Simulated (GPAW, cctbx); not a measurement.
## SnSe2: what bonding does to one electron reflection, worked out

SnSe2, P-3m1 (no. 164), a = 3.8972 Å, b = 3.8972 Å, c = 6.8642 Å, α = 90.00°, β = 90.00°, γ = 120.00°.

| atom | mult. | x | y | z |
| --- | --- | --- | --- | --- |
| Sn1 | 1 | 0 | 0 | 0 |
| Se1 | 2 | 1/3 | 2/3 | 0.2298 |

The structure was built from the CdI2 structure type, with a starting volume within about 10 % of a database entry's, and then relaxed; it need not be the stable form.

A DFT run (GPAW, PBE, 450 eV, 6×6×3 k-points (along the axes of the calculation cell), Fermi–Dirac width 0.05 eV) gives the static X-ray structure factor of 101 as 10.453 e for the conventional cell; superposed free atoms give 10.175 e. **Problem.** Find the Fourier component V of the crystal potential and the two-beam extinction distance at 80 kV in both cases, then the holographic phase shift per nanometre.

**1. Geometry**

The cell volume is Ω = 90.29 Å³ and d(101) = 3.0288 Å, so g = 1/d = 0.3302 Å⁻¹.

**2. The nuclei**

Electrons feel nuclei as well as electrons, so the nuclear charges are summed with the same phases.

Phase sums Σ exp(2πi h·x), turned so that the total is real and positive: Sn -1.000, Se +1.845. Then F_Z = 50 × (-1.000) + 34 × (+1.845) = 12.72 e. The electron term has the same sign for this reflection.

**3. Mott–Bethe**

Poisson's equation, term by term, gives V = (e/4πε₀)(F_Z − F)/(πΩg²), with e/4πε₀ = 14.3996 V Å.

The prefactor is 14.3996 × 3.0288²/(π × 90.29) = 0.46571 V per electron. Free atoms: (12.72 − 10.175) × 0.46571 = 1.187 V. Crystal: (12.72 − 10.453) × 0.46571 = 1.057 V. F changes by +2.73 % and V by -10.9 %: the same 0.28 e is measured against F_Z − F = 2.5 e in place of F = 10.2 e.

**4. Extinction distance**

In the two-beam case ξ = 1/(λU) with U = 2γm₀eV/h², that is ξ = 150.41 V Å²/(γλV).

At 80 kV, λ = 0.04176 Å and γ = 1.1566. Free atoms: ξ = 2624 Å. Crystal: ξ = 2946 Å. The thickness fringes go as sin²(πt/ξ), so the two patterns slip by a quarter of a period when t|1/ξ₁ − 1/ξ₀| = 1/4, at t ≈ 601 nm. Thermal motion, absorption and many-beam coupling, left out here, change a real pattern.

**5. Phase shift**

A slab run (normal [001], unrelaxed) gives a mean inner potential of 13.20 V; free atoms give 13.44 V. The phase shift is φ = C_E V₀ t, with C_E = (2π/λE)(E + m₀c²)/(E + 2m₀c²).

C_E = 10.087 × 10⁻³ rad/(V nm). The shift is 0.1331 rad/nm in the crystal and 0.1355 rad/nm for free atoms. A sample 50 nm thick gives φ = 6.66 rad; read with the free-atom value it would seem 49.1 nm thick.

**6. Answer**

V(101) is 1.06 V against 1.19 V, and ξ is 2946 against 2624 Å. The phase shift is 0.133 rad/nm, and free atoms would misjudge a thickness by -2 %. Limits: static atoms, two beams.

Wall times in the study that this comes from, which may hold more runs than are used here (SnSe2), on shared hosts:

| program | run | level | atoms | k-mesh | cutoff | hardware | wall time |
| --- | --- | --- | --- | --- | --- | --- | --- |
| GPAW | relaxation | PBE | 3 | 4×4×3 | 570 eV | 4 MPI ranks of Arm Neoverse V2 | 36 s |
| GPAW | SCF and density | PBE | 3 | 6×6×3 | 450 eV | 4 MPI ranks of Arm Neoverse V2 | 5.3 s |
| cctbx | structure factors | – | – | – | – | 1 thread of Arm Neoverse V2 | 0.24 s |
| GPAW | slab of the crystal | PBE | – | 5×3×1 | 450 eV | 4 MPI ranks of Arm Neoverse V2 | 40 s |

Each time is that of one step. Some steps read the files of earlier runs, which need not all be listed here.
